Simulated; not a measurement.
## 1T-BiSeBr monolayer in a perpendicular field

Aim: how the 1T-BiSeBr monolayer screens a field along its normal, and what the field does to its bands. A positive field points along +c.

Calculated with an electronic-structure code; plane-wave DFT, LDA, built-in PAW, in the first sound run; inputs show where later runs differ.

**1. Set-up**

The cell holds 3 atoms: 1 Br, 1 Bi and 1 Se. Its edges and angles: a = 4.220 Å, b = 4.220 Å, c = 37.005 Å, α = 90.0°, β = 90.0°, γ = 120.0°. Vacuum lies along c.

**2. Relaxation**

The starting cell is a guess, so the in-plane lattice and the atoms are relaxed first, with the slab cut off from its images along the normal.

File input.yaml:

```yaml
crystal:
  lattice:
    - [4.22, 0.0, 0.0]
    - [-2.11, 3.654627204, 0.0]
    - [0.0, 0.0, 37.0051279199]
  atoms:
    - { symbol: Br, position: [0.6666666667, 0.3333333333, 0.4593957907] }
    - { symbol: Bi, position: [0.0, 0.0, 0.501722816] }
    - { symbol: Se, position: [0.3333333333, 0.6666666667, 0.5406042093] }
  periodic: [true, true, false]
kpoints:
  mp_grid: { grid: [12, 12, 1] }
hamiltonian:
  xc: lda
scf:
  occupations: { method: fermi_dirac, width: 0.05 }
  convergence: { dr2_threshold: 1.0e-09 }
relax:
  f_tol: 0.004
  max_steps: 90
  cell: {}
output:
  write_potential: true
  write_density: true
  volumetric_format: npy
```

Command:

```console
dft run input.yaml --threads 4 --pin off --max-ram 6144MiB --backend cpu --events-out ev --progress --plain --runs-dir out
```

Numbers of over 12 decimals in the logs are rounded to 6 here.

The program printed:

```text
Warning: relax.cell: scf.convergence.dr2_threshold = 1e-9 eV is looser than the 1.77374832426e-10 eV advised for a relaxation that steers and ends on the stress (1e-10 eV for each atom of the cell: 3, times the square of relax.cell.stress_2d_tol = 0.05 N/m over 13.0 Å (the atoms' height at the walk's start and 5 Å past either face), 3.845e-2 GPa, over a crystal's default 0.05). What an SCF threshold leaves in a stress goes as its square root, and in the free energy as the threshold itself, and one threshold admits the most on a small cell: [figures from the program's tests cut] Set scf.convergence.dr2_threshold to 1.77374832426e-10 eV or tighter. [rest of the remark cut]
Engine: dft, x86_64-unknown-linux-gnu
Pseudopotentials: kind: paw
Pseudopotential: Br, paw, valence charge 7, recommended cutoff 420 eV (normal), Br.paw
Pseudopotential: Bi, paw, valence charge 15, recommended cutoff 420 eV (normal), Bi.paw
Pseudopotential: Se, paw, valence charge 16, recommended cutoff 420 eV (normal), Se.paw
Functional definition: SPW92
  exchange = slater_x
  correlation = pw_c
Crystal: 3 atoms, lattice volume = 570.713 Å³
Basis set: ecut = 420 eV, 11049 PW (Γ)
Bands: 23, of which v1, the nominal top of the filled ones, is band 19 counted from 1 (18 counted from 0)
Symmetry: 6 space group operations
Space group: P3m1 (ITA 156), of the structure as read, at distance tolerance 8.3e-5 Å
k-points: 19 of 144 (time reversal used)
Non-local potential: Br, projectors of the file, l = 0: 2, l = 1: 2, l = 2: 2
Non-local potential: Bi, projectors of the file, l = 0: 2, l = 1: 2, l = 2: 2, l = 3: 2
Non-local potential: Se, projectors of the file, l = 0: 2, l = 1: 2, l = 2: 3, l = 3: 1
PAW form: soft (Blöchl's): semilocal exchange-correlation on the pseudo side does not see the compensation charge
PAW frozen core: Br, regenerated for the run's functional, and the local potential with it (the file was generated under x = pbe(κ = 0.804, μ = 0.219515), c = pbe(β = 0.066725))
PAW frozen core: Bi, regenerated for the run's functional, and the local potential with it (the file was generated under x = pbe(κ = 0.804, μ = 0.219515), c = pbe(β = 0.066725))
PAW frozen core: Se, regenerated for the run's functional, and the local potential with it (the file was generated under x = pbe(κ = 0.804, μ = 0.219515), c = pbe(β = 0.066725))
PAW one-centre angular grid: Br, 110 points (default); XC on 64 Gauss nodes
PAW one-centre angular grid: Bi, 590 points (default); XC on 64 Gauss nodes
PAW one-centre angular grid: Se, 590 points (default); XC on 64 Gauss nodes
Initial density: superposition of atomic densities (neutral atoms: chi_scale 0, normalization atom), corrected by the library's trained network
Initial wavefunctions: pseudopotential atomic-orbital guess
Functional: x = slater, c = lda
SCF iter   1: F=—  HF=-20164.201301 eV  |F-HF|=—  |Δ(HF+E_count)|=         —  Δρ=1.84e-3  dr2=2.60e-2  ethr=1.77e-3  ⟨swp⟩=16.6  Hψ=3591  notcnv=0
preconditioner: auto → Resta (q_TF=auto, 1.737 Å⁻¹)  ε∞=1.5  [insulator: Δε(μ)=1.004 eV  Ē_g=9.604 eV  σ=0.050 eV  W_gap=1.00  n_scr=38 (ndim 8)  ℏωp=6.6 eV  f_vac=0.816  D(μ)=0.00/eV (n_scr^D=0)  ε∞_Penn≈1.5  vacuum switching on, ρ_ref=6.7e-3 e/Å³]
SCF iter   2: F=—  HF=-20164.195588 eV  |F-HF|=—  |Δ(HF+E_count)|=   5.71e-3  Δρ=8.64e-4  dr2=2.77e-3  ethr=6.83e-5  ⟨swp⟩=3.2  Hψ=1027  notcnv=0
SCF iter   3: F=—  HF=-20164.195740 eV  |F-HF|=—  |Δ(HF+E_count)|=   1.52e-4  Δρ=3.86e-4  dr2=2.63e-3  ethr=7.29e-6  ⟨swp⟩=3.0  Hψ=833  notcnv=0
SCF iter   4: F=—  HF=-20164.196154 eV  |F-HF|=—  |Δ(HF+E_count)|=   4.14e-4  Δρ=3.57e-4  dr2=5.92e-3  ethr=6.91e-6  ⟨swp⟩=3.3  Hψ=736  notcnv=0
SCF iter   5: F=—  HF=-20164.195653 eV  |F-HF|=—  |Δ(HF+E_count)|=   5.01e-4  Δρ=1.51e-4  dr2=9.22e-4  ethr=6.91e-6  ⟨swp⟩=1.5  Hψ=462  notcnv=0
SCF iter   6: F=—  HF=-20164.195586 eV  |F-HF|=—  |Δ(HF+E_count)|=   6.69e-5  Δρ=2.90e-5  dr2=2.20e-5  ethr=2.43e-6  ⟨swp⟩=1.7  Hψ=488  notcnv=0
SCF iter   7: F=—  HF=-20164.195588 eV  |F-HF|=—  |Δ(HF+E_count)|=   2.12e-6  Δρ=1.14e-5  dr2=9.98e-7  ethr=5.78e-8  ⟨swp⟩=3.0  Hψ=776  notcnv=0
SCF iter   8: F=—  HF=-20164.195399 eV  |F-HF|=—  |Δ(HF+E_count)|=   1.90e-4  Δρ=8.12e-6  dr2=7.77e-7  ethr=2.63e-9  ⟨swp⟩=3.6  Hψ=1045  notcnv=0
SCF iter   9: F=—  HF=-20164.195398 eV  |F-HF|=—  |Δ(HF+E_count)|=   1.47e-7  Δρ=4.80e-6  dr2=2.88e-7  ethr=2.04e-9  ⟨swp⟩=2.2  Hψ=657  notcnv=0
SCF iter  10: F=—  HF=-20164.195398 eV  |F-HF|=—  |Δ(HF+E_count)|=   6.07e-8  Δρ=1.15e-6  dr2=1.96e-8  ethr=7.57e-10  ⟨swp⟩=2.4  Hψ=711  notcnv=0
SCF iter  11: F=-20164.195398 eV  HF=-20164.195398 eV  |F-HF|=5.24e-10  |Δ(HF+E_count)|=   4.00e-9  Δρ=2.38e-7  dr2=6.61e-10  ethr=2.63e-12  ⟨swp⟩=10.9  Hψ=3962  notcnv=0
SCF 1 converged in 11 iterations: F = -20164.195398 eV  dr2 = 6.61e-10
  greatest PAW one-centre occupation: 1.000 electrons in one spin orbital (limit 2), on the Se atom at site 2 (counted from 0), in its partial waves of l = 2
relax step   1: F+E_penalty+E_count = -20164.19539830 eV  Δ(F+E_penalty+E_count) = +0.000e0 eV  max|allowed force component| = 1.081e0 eV/Å  Δτ_max = 0.0000 Å  P = +0.463 N/m  Ω = 570.713 Å³  fix = [c, alpha, beta]  reactions: c +0.000 N/m  (11 SCF iters, accepted)
Crystal: 3 atoms, lattice volume = 567.347 Å³
Basis set: ecut = 420 eV, 10953 PW (Γ)
Initial density: handed on by an earlier stage of this run
Initial wavefunctions: those handed on with the density
iter 1 solved again at ethr=7.37e-4 eV; its pass at ethr=3.10e-3 eV (dr2=2.80e-1 eV) is discarded
SCF iter   1: F=—  HF=-20164.369824 eV  |F-HF|=—  |Δ(HF+E_count)|=         —  Δρ=2.38e-3  dr2=3.02e-1  ethr=7.37e-4  ⟨swp⟩=2.0  Hψ=3010  notcnv=0
eigensolver tolerance schedule calibrated: the retry pair's looser diagonalisation under-reported the residual by θ = 0.07 (0.12/decade); ethr = c·dr2/N_el runs at the constant in force after the calibration composes with the one it found (an armed cap, an earlier calibration), c = 7.3e-2
preconditioner: auto → Resta (q_TF=auto, 1.739 Å⁻¹)  ε∞=1.5  [insulator: Δε(μ)=1.212 eV  Ē_g=9.327 eV  σ=0.050 eV  W_gap=1.00  n_scr=38 (ndim 8)  ℏωp=6.6 eV  f_vac=0.807  D(μ)=0.00/eV (n_scr^D=0)  ε∞_Penn≈1.5  vacuum switching on, ρ_ref=6.3e-3 e/Å³]
SCF iter   2: F=—  HF=-20164.486635 eV  |F-HF|=—  |Δ(HF+E_count)|=   1.17e-1  Δρ=5.47e-3  dr2=1.63e0  ethr=5.77e-4  ⟨swp⟩=6.3  Hψ=1386  notcnv=0  recentre
SCF iter   3: F=—  HF=-20164.334214 eV  |F-HF|=—  |Δ(HF+E_count)|=   1.52e-1  Δρ=1.15e-3  dr2=3.25e-2  ethr=5.77e-4  ⟨swp⟩=5.3  Hψ=1038  notcnv=0  defer=1
[...]
SCF iter   3: F=—  HF=-20164.362150 eV  |F-HF|=—  |Δ(HF+E_count)|=   1.30e-3  Δρ=3.11e-4  dr2=1.74e-3  ethr=1.05e-5  ⟨swp⟩=2.8  Hψ=662  notcnv=0
SCF iter   4: F=—  HF=-20164.361907 eV  |F-HF|=—  |Δ(HF+E_count)|=   2.43e-4  Δρ=1.87e-4  dr2=2.43e-4  ethr=4.59e-6  ⟨swp⟩=1.7  Hψ=516  notcnv=0
SCF iter   5: F=—  HF=-20164.361837 eV  |F-HF|=—  |Δ(HF+E_count)|=   7.04e-5  Δρ=3.34e-5  dr2=4.73e-6  ethr=6.39e-7  ⟨swp⟩=3.2  Hψ=781  notcnv=0
SCF iter   6: F=—  HF=-20164.361833 eV  |F-HF|=—  |Δ(HF+E_count)|=   3.18e-6  Δρ=8.47e-6  dr2=4.58e-7  ethr=1.24e-8  ⟨swp⟩=3.4  Hψ=970  notcnv=0
SCF iter   7: F=—  HF=-20164.361637 eV  |F-HF|=—  |Δ(HF+E_count)|=   1.96e-4  Δρ=2.08e-6  dr2=3.79e-8  ethr=1.21e-9  ⟨swp⟩=3.3  Hψ=778  notcnv=0
SCF iter   8: F=—  HF=-20164.361637 eV  |F-HF|=—  |Δ(HF+E_count)|=   4.51e-9  Δρ=9.29e-7  dr2=4.41e-9  ethr=9.97e-11  ⟨swp⟩=3.2  Hψ=757  notcnv=0
SCF iter   9: F=-20164.361637 eV  HF=-20164.361637 eV  |F-HF|=4.18e-10  |Δ(HF+E_count)|=   1.63e-9  Δρ=2.85e-7  dr2=2.71e-10  ethr=2.63e-12  ⟨swp⟩=12.4  Hψ=3480  notcnv=0
SCF 3 converged in 9 iterations: F = -20164.361637 eV  dr2 = 2.71e-10
relax step   3: F+E_penalty+E_count = -20164.36163735 eV  Δ(F+E_penalty+E_count) = -3.271e-2 eV  max|allowed force component| = 6.190e-2 eV/Å  Δτ_max = 0.0278 Å  P = -0.989 N/m  Ω = 551.284 Å³  energy of the carried Pulay correction = +5.572e-4 eV  fix = [c, alpha, beta]  reactions: c -0.000 N/m  (9 SCF iters, accepted)
[...]
relax step   4: F+E_penalty+E_count = -20164.37841996 eV  Δ(F+E_penalty+E_count) = -1.678e-2 eV  max|allowed force component| = 1.132e-1 eV/Å  Δτ_max = 0.0367 Å  P = +0.256 N/m  Ω = 526.108 Å³  energy of the carried Pulay correction = +1.309e-3 eV  fix = [c, alpha, beta]  reactions: c +0.000 N/m  (10 SCF iters, accepted)
[...]
relax step   5: F+E_penalty+E_count = -20164.37897459 eV  Δ(F+E_penalty+E_count) = -5.546e-4 eV  max|allowed force component| = 9.486e-2 eV/Å  Δτ_max = 0.0126 Å  P = -0.048 N/m  Ω = 528.004 Å³  energy of the carried Pulay correction = +1.251e-3 eV  fix = [c, alpha, beta]  reactions: c -0.000 N/m  (8 SCF iters, accepted)
[...]
relax step   6: F+E_penalty+E_count = -20164.37946926 eV  Δ(F+E_penalty+E_count) = -4.947e-4 eV  max|allowed force component| = 2.351e-4 eV/Å  Δτ_max = 0.0087 Å  P = -0.006 N/m  Ω = 529.024 Å³  energy of the carried Pulay correction = +1.220e-3 eV  fix = [c, alpha, beta]  reactions: c -0.000 N/m  (8 SCF iters, accepted)
Initial wavefunctions: pseudopotential atomic-orbital guess (no wavefunctions were taken with the density)
iter 1 solved again at ethr=1.28e-6 eV; its pass at ethr=3.10e-3 eV (dr2=4.86e-4 eV) is discarded
SCF iter   1: F=—  HF=-20164.378311 eV  |F-HF|=—  |Δ(HF+E_count)|=         —  Δρ=3.37e-5  dr2=9.50e-7  ethr=1.28e-6  ⟨swp⟩=5.5  Hψ=5225  notcnv=0
eigensolver tolerance schedule: the retry pair's looser diagonalisation over-reported the residual by 510.96 of it (diagonalisation noise at 0.27 of the residual, at the tolerance the schedule requests for it); recorded, not acted on — ethr = c·dr2/N_el stays at c = 1.0e-1
preconditioner: auto → Resta (q_TF=auto, 1.759 Å⁻¹)  ε∞=1.5  [insulator: Δε(μ)=1.505 eV  Ē_g=9.417 eV  σ=0.050 eV  W_gap=1.00  n_scr=20 (ndim 8)  ℏωp=6.8 eV  f_vac=0.803  D(μ)=0.00/eV (n_scr^D=0)  ε∞_Penn≈1.5  vacuum switching on, ρ_ref=6.4e-3 e/Å³]
SCF iter   2: F=—  HF=-20164.378289 eV  |F-HF|=—  |Δ(HF+E_count)|=   2.14e-5  Δρ=1.71e-5  dr2=2.72e-7  ethr=2.50e-9  ⟨swp⟩=4.5  Hψ=1242  notcnv=0
SCF iter   3: F=—  HF=-20164.378289 eV  |F-HF|=—  |Δ(HF+E_count)|=   1.90e-7  Δρ=4.86e-6  dr2=8.61e-7  ethr=7.16e-10  ⟨swp⟩=3.2  Hψ=796  notcnv=0  recentre
SCF iter   4: F=—  HF=-20164.378289 eV  |F-HF|=—  |Δ(HF+E_count)|=   6.72e-8  Δρ=3.73e-6  dr2=1.68e-7  ethr=7.16e-10  ⟨swp⟩=2.7  Hψ=653  notcnv=0
SCF iter   5: F=—  HF=-20164.378289 eV  |F-HF|=—  |Δ(HF+E_count)|=   9.45e-9  Δρ=9.78e-7  dr2=1.67e-9  ethr=4.41e-10  ⟨swp⟩=1.7  Hψ=495  notcnv=0
SCF iter   6: F=-20164.378289 eV  HF=-20164.378289 eV  |F-HF|=1.46e-11  |Δ(HF+E_count)|=  5.46e-11  Δρ=1.81e-7  dr2=1.02e-10  ethr=2.63e-12  ⟨swp⟩=16.9  Hψ=4092  notcnv=0
SCF 7 converged in 6 iterations: F = -20164.378289 eV  dr2 = 1.02e-10
relax step   7: F+E_penalty+E_count = -20164.37828935 eV  Δ(F+E_penalty+E_count) = +1.180e-3 eV  max|allowed force component| = 4.840e-4 eV/Å  Δτ_max = 0.0000 Å  P = -0.008 N/m  Ω = 529.024 Å³  fix = [c, alpha, beta]  reactions: c -0.000 N/m  stress off target by 7.60e-3 N/m on what of the cell is left free  SCF on the basis re-selected at this cell (its energy is not comparable with the rows above)  (6 SCF iters)
basis re-selected at this cell: Δ(F+E_penalty+E_count) = +1.180e-3 eV, ΔP = -0.002 N/m vs the last step (what re-selecting the basis moved, of the pressure what is left beyond the Pulay correction that the steps carried, after the strain that the cell walked since its last selection, with what the two solves' SCF thresholds leave and, on support functions, any second-order correction that the steps lacked; it is no m [...]
WARN: The output density's exchange-correlation potential varies sharply where the density is thin. Do not read a vacuum level from v_tot or v_xc, or from such a field of the output density. On a cell that repeats whose density bears no net charge and no dipole along the vacuum's axis use v_es (v_loc + v_h of the components); under efield.dipole_correction with no amplitude use v_es + v_field, which holds any externa [...]
SCF converged after 6 iterations
Free energy (F): -20164.378289 eV
Harris-Foulkes:  -20164.378289 eV  (|F-HF|=1.46e-11)
Internal energy: -20164.378289 eV  (E = F + TS)
E sigma→0 (E₀):  -20164.378289 eV
Entropy (-TS):   -0.000000 eV (-0.000 meV/atom)
Fermi energy:    -5.633482 eV
--- Per-component energies (eV) ---
  E_band       = -1030.797837
  E_kinetic    = 554.993457
  E_local      = -74813.215813  (includes V_loc(G=0)·N_el)
  E_nonlocal   = 48.555845
  E_hartree    = 36807.234722
  E_xc         = -515.791277
  E_vxc        = -348.420334  (∫ρ·V_xc dr)
  E_paw        = -14339.841414  (= ΣΔE_a)
  E_vpaw       = -87.178535  (= ΣTr[D̂ρ^β])
  E_aug_tail   = -0.001116  (compensation charges beyond the density's cutoff)
  E_ewald      = 32091.268318
  E_core_change = 2.418989  (= ΣΔE_core)
  E_smearing   = -0.000000  (= −TS)
  E_closure    = -0.000000  (closes the sum)
  Σ components = -20164.378289   (vs F -20164.378289, Δ=0.00e0)
--- Forces (eV/Å), atoms counted from 1 ---
  atom   1  Br     0.00000000    -0.00000000     0.00058837
  atom   2  Bi    -0.00000000    -0.00000000    -0.00012796
  atom   3  Se     0.00000000     0.00000000     0.00060782
  max |Σ_I F_I| component: 1.07e-3 eV/Å
--- 2D stress c σ (N/m, compression-positive) ---
       -0.007598       0.000000      -0.000000
       -0.000000      -0.007598       0.000000
       -0.000000       0.000000      -0.000000
  P = ½ c Tr σ = -0.0076 N/m
--- Band table (eV; the first three rows and the last of 19) ---
  k-point 0: bands = [... 15 lower, -7.9388, -7.1715, -7.1715, -6.8733, -4.9489, -3.5321, -3.5321, -0.6796]
  k-point 1: bands = [... 15 lower, -8.0426, -7.5525, -7.1993, -6.5963, -4.5948, -3.6127, -3.4151, -0.5440]
  k-point 2: bands = [... 15 lower, -8.2983, -7.8437, -7.2741, -6.4788, -4.2334, -3.3213, -3.1417, -0.3550]
  k-point 18: bands = [... 15 lower, -9.8765, -8.0221, -7.7746, -6.9041, -3.1132, -2.6750, -1.9821, 1.1200]
  the weakly bound empty levels are not read free of the cell's end (no_gap_told)
--- Relaxed structure (6 steps of the walk, 6 accepted, 1 SCFs on fresh bases) ---
  F+E_penalty+E_count = -20164.37828935 eV   max|allowed force component| = 4.840e-4 eV/Å   (the final SCF, on the basis selected at the relaxed cell)
  cell:  # Å, volume = 529.0241 Å³
    - [4.062950, 0.0, 0]
    - [-2.031475, 3.518618, 0]
    - [0, 0, 37.0051279199]
  atoms:
    - { symbol: Br, position: [0.666667, 0.333333, 0.452660] }
    - { symbol: Bi, position: [2.4075529691962655e-18, 6.878722769132191e-19, 0.503559] }
    - { symbol: Se, position: [0.333333, 0.666667, 0.545504] }
```

The job ended after 23 s (4 threads of Intel Xeon 6975P-C (Granite Rapids), shared host; peak memory 1 GiB).

The steps of the relaxation:

```tsv
step	energy less that of the first step (eV)	largest force component (eV/Å)	volume (Å³)
1	0.0000	1.0814	570.71
2	-0.1335	0.1380	567.35
3	-0.1662	0.0619	551.28
4	-0.1830	0.1132	526.11
5	-0.1836	0.0949	528.00
6	-0.1841	0.0002	529.02
7*	-0.1829	0.0005	529.02
```

Relaxation steps marked * repeat the geometry before them on a plane-wave basis chosen anew for their cell, so energy and pressure can jump there.

The run keeps the 6 symmetry operations that it works with, so distortions that break them were not tested.

```tsv
cell as run	before	after	change
a (Å)	4.220	4.063	-3.7 %
b (Å)	4.220	4.063	-3.7 %
```

The atoms that moved most (Å, along periodic axes as changes of fractional coordinates times the final cell, across vacuum about the mean position):

```tsv
atom	dx	dy	dz	length
Br1	0.000	0.000	-0.249	0.249
Se3	0.000	0.000	0.181	0.181
Bi2	0.000	0.000	0.068	0.068
```

The relaxed structure:

```
Br Bi Se
1.0
     4.06295    0.00000    0.00000
    -2.03147    3.51862    0.00000
     0.00000    0.00000   37.00513
Br Bi Se
1 1 1
Direct
  0.66667 0.33333 0.45266
  0.00000 0.00000 0.50356
  0.33333 0.66667 0.54550
```

The lattice constant a goes from 4.220 to 4.063 Å.

[end of part 1 of 4]

[Logs are printed without paths, hosts, clocks, repeated set-up lines and the standing remarks that a program may print on its own settings, such as how far it seeks lower states.]

[Hosts, paths, dates, database ids (printed as entryN), source tags and the programs' standing remarks are cut or masked in the printed files.]

[Maps of the electrostatic potential energy from the program leave out the sawtooth potential of an applied field or a dipole correction, so their vacuum need not be flat; planar profiles and work functions include it.]
